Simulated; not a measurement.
# Calculated records

```xyz
3
Lattice="0.000 3.060 3.060 3.060 0.000 3.060 3.060 3.060 0.000" Properties=species:S:1:pos:R:3 pbc="T T T" subject="Lattice dynamics of SiGe2 (model cell, started as antifluorite)" method="DFT PBEsol, scalar-relativistic, plane waves, PAW" program="unnamed code" settings_of_one_run="cutoff 420 eV, 12×12×12 k-mesh, 4×4×4 q-mesh, Methfessel-Paxton occupations, smearing width 0.15 eV" cost="2 runs, 6.2 min in all on 4 threads of Arm Neoverse V2, shared host (the runs of this entry)" notes="The structure was built from a prototype and need not be the compound’s stable phase. The program’s warnings: phonon interpolation lacks quadrupole term and vibrations at or below zero. With no gap, or one that is small against the smearing, the frequencies hang on the k mesh and the smearing, most of all near Kohn anomalies. The starting cell was built on a prototype and not taken from a measurement, so the phase need not exist. These are harmonic frequencies at zero temperature: anharmonic shifts, linewidths and thermal expansion are left out." space_group_within_0p01_a="Fm-3m" volume_per_atom="19.1 Å³" electronic_character="no gap on this mesh" highest_optical_mode_at_the_zone_centre_no_lo_to_term="232 cm⁻¹" lowest_optical_zone_centre_mode="139 cm⁻¹" lowest_mode_on_the_q_mesh_acoustic_modes_at_gamma_apart="-46.4 cm⁻¹" highest_frequency_on_the_path_or_at_a_solved_wavevector="232 cm⁻¹" imaginary_modes_on_the_4x4x4_q_mesh="yes"
Si    0.000    0.000    0.000
Ge    1.530    1.530    1.530
Ge    4.590    4.590    4.590
```

[Logs are printed without paths, hosts, clocks, repeated set-up lines and the standing remarks that a program may print on its own settings, such as how far it seeks lower states.]

[Hosts, paths, dates, database ids (printed as entryN), source tags and the programs' standing remarks are cut or masked in the printed files.]
